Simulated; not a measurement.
# Moving the knobs of a GW run on MgBrF (1T monolayer (Janus))

Aim: change settings of a G0W0 run on MgBrF (1T monolayer (Janus)) and see what moves.

Program: an electronic-structure code. Level of theory: G0W0 on LDA, plane waves, PAW. Results are calculated unless marked as measured.

Most raw output is cut from this account.

In doubt: GW ran without a cut-off Coulomb interaction for the vacuum (step 4), so the values of those runs are not to be relied on.

## (1) Set-up

The cell holds 3 atoms: 1 Mg, 1 F and 1 Br. Its edges and angles: a = 3.414 Å, b = 3.414 Å, c = 28.000 Å, α = 90.0°, β = 90.0°, γ = 120.0°. Vacuum lies along c.

Coordinates:

```cif
data_structure
_symmetry_space_group_name_H-M 'P 1'
_symmetry_Int_Tables_number 1
_cell_length_a 3.4138
_cell_length_b 3.4138
_cell_length_c 28.0000
_cell_angle_alpha 90.000
_cell_angle_beta 90.000
_cell_angle_gamma 120.000
_cell_volume 282.59
loop_
_atom_site_label
_atom_site_type_symbol
_atom_site_fract_x
_atom_site_fract_y
_atom_site_fract_z
_atom_site_occupancy
Mg1 Mg 0.00000 0.00000 0.51464 1
F2 F 0.33333 0.66667 0.54330 1
Br3 Br 0.66667 0.33333 0.45670 1
```

The structure was relaxed with LDA. The runs that relaxed it are not among those shown. The default PAW set here is soft_2. Its files were made with PBE. The Coulomb interaction is cut off across the vacuum.

## (2) The base run: 3×3×1 mesh, 174 empty bands, screening to 42 eV

Now the one-shot GW correction: screening in the RPA, then the self-energy of the levels asked for.

File input.yaml:

```yaml
crystal:
  lattice:
    - [3.4137877791, 0.0, 0.0]
    - [-1.7068938896, 2.9564269398, 0.0]
    - [0.0, 0.0, 28.0]
  atoms:
    - { symbol: Mg, position: [0.0, 0.0, 0.5146408325] }
    - { symbol: F, position: [0.3333333333, 0.6666666667, 0.5432973803] }
    - { symbol: Br, position: [0.6666666667, 0.3333333333, 0.4567026197] }
  periodic: [true, true, false]
kpoints:
  mp_grid: { grid: [3, 3, 1] }
hamiltonian:
  xc: lda
scf:
  occupations: { method: fixed }
gw:
  n_empty_bands: 174
  ecut_chi: 42.0
  qp_bands: [v2, c2]
  qp_kpoints: band_edges
  screening: { model: contour_deformation }
```

The run is started by

```
dft run input.yaml --threads 4 --pin off --max-ram 13824MiB --backend cpu --events-out ev --progress --plain --runs-dir out
```

It took 9.4 s on 4 threads of Arm Neoverse V1, shared host; peak memory 1 GiB.

This step gave:

```yaml
bands_summed: 186
plane_waves_in_the_screening_matrix: 167
q_points_in_the_mesh: 9
g0w0_gap_on_the_mesh: 5.057 eV
k_of_the_valence_top: 0, 0, 0
k_of_the_conduction_bottom: 0, 0, 0
starting_gap_on_the_mesh: 2.468 eV
z_at_the_valence_top: 0.8120
z_at_the_conduction_bottom: 0.8610
least_direct_g0w0_gap_on_the_computed_points: 5.057 eV
```

The gap on the mesh goes from 2.47 eV to 5.06 eV, a correction of +2.59 eV. Between the two edge states, bare exchange in place of the xc potential would open the gap by 7.47 eV, and correlation takes back 4.88 eV.

## (3) Variant: taller cell

The cell differs from the one that the last finished run ended in (c 28.000 → 40.000 Å).

File input.yaml:

```yaml
crystal:
  lattice:
    - [3.4137877791, 0.0, 0.0]
    - [-1.7068938896, 2.9564269398, 0.0]
    - [0.0, 0.0, 40.0]
  atoms:
    - { symbol: Mg, position: [0.0, 0.0, 0.5102485827] }
    - { symbol: F, position: [0.3333333333, 0.6666666667, 0.5303081662] }
    - { symbol: Br, position: [0.6666666667, 0.3333333333, 0.4696918338] }
  periodic: [true, true, false]
kpoints:
  mp_grid: { grid: [3, 3, 1] }
hamiltonian:
  xc: lda
scf:
  occupations: { method: fixed }
gw:
  n_empty_bands: 249
  ecut_chi: 42.0
  qp_bands: [v2, c2]
  qp_kpoints: band_edges
  screening: { model: contour_deformation }
```

It took 26 s on 4 threads; peak memory 1.7 GiB.

The G0W0 gap on the mesh is 5.056 eV.

Against the base:

```tsv
setting	base	variant
empty bands	174	249
cell height (Å)	28.0	40.0
```

```tsv
quantity	variant	base
starting gap on the mesh	2.468	2.468
G0W0 gap on the mesh	5.056	5.057
least direct G0W0 gap on the computed points	5.056	5.057
Z at the valence top	0.812	0.812
Z at the conduction bottom	0.861	0.861
```

## (4) Variant: repeated sheets, Coulomb interaction not cut

The cell differs from the one that the last finished run ended in (c 40.000 → 14.400 Å).

File input.yaml:

```yaml
crystal:
  lattice:
    - [3.4137877791, 0.0, 0.0]
    - [-1.7068938896, 2.9564269398, 0.0]
    - [0.0, 0.0, 14.4]
  atoms:
    - { symbol: Mg, position: [0.0, 0.0, 0.5284682854] }
    - { symbol: F, position: [0.3333333333, 0.6666666667, 0.5841893506] }
    - { symbol: Br, position: [0.6666666667, 0.3333333333, 0.4158106494] }
  periodic: [true, true, true]
kpoints:
  mp_grid: { grid: [3, 3, 1] }
hamiltonian:
  xc: lda
scf:
  occupations: { method: fixed }
gw:
  n_empty_bands: 89
  ecut_chi: 42.0
  qp_bands: [v2, c2]
  qp_kpoints: band_edges
  screening: { model: contour_deformation }
```

Run time: 2.8 s. Hardware: 4 threads; peak memory 0.47 GiB; 9 s of CPU time.

Against the base:

```tsv
setting	base	variant
empty bands	174	89
cell height (Å)	28.0	14.4
Coulomb cut-off	across the vacuum	none
```

```tsv
quantity	variant	base
starting gap on the mesh	2.594	2.468
G0W0 gap on the mesh	5.126	5.057
least direct G0W0 gap on the computed points	5.126	5.057
Z at the valence top	0.809	0.812
Z at the conduction bottom	0.856	0.861
```

## (5) Results

| Property | Result |
| --- | --- |
| base | 5.06 eV, 9.4 s |
| taller cell | 5.06 eV, 26 s |
| repeated sheets, Coulomb interaction not cut | 5.13 eV, 2.8 s |

What this shows: Taller cell: the gap moves by −0.001 eV and the time by a factor of 2.7. The variant differs from the base in empty bands and cell height together, so the change can't be laid to one of them. Repeated sheets, Coulomb interaction not cut: the gap moves by +0.07 eV and the time by a factor of 0.30; such settings are too crude to quote. The variant differs from the base in empty bands, cell height and Coulomb cut-off together, so the change can't be laid to one of them. All runs here use a coarse mesh and modest cutoffs; they test settings and are not final values. Mesh or cutoff lie under what a gap needs, so these runs test behaviour and cost; their gaps are not to be quoted. The mesh in the plane is coarse for a sheet; gap and any exciton binding can still move on denser ones. The many-body steps are scalar-relativistic: spin-orbit coupling is not in them.

[Paths, hosts, dates, memory and timing lines, banners, echoed tables and standing remarks are left out of the program output.]

[Logs are printed without paths, hosts, clocks, repeated set-up lines and the standing remarks that a program may print on its own settings, such as how far it seeks lower states.]

[Runs of the session that timed out or met a known fault of the program may be left out.]

[Cells called generated may have been cut or substituted from an entry of the Crystallography Open Database or the Materials Project.]

[Hosts, paths, dates, database ids (printed as entryN), source tags and the programs' standing remarks are cut or masked in the printed files.]
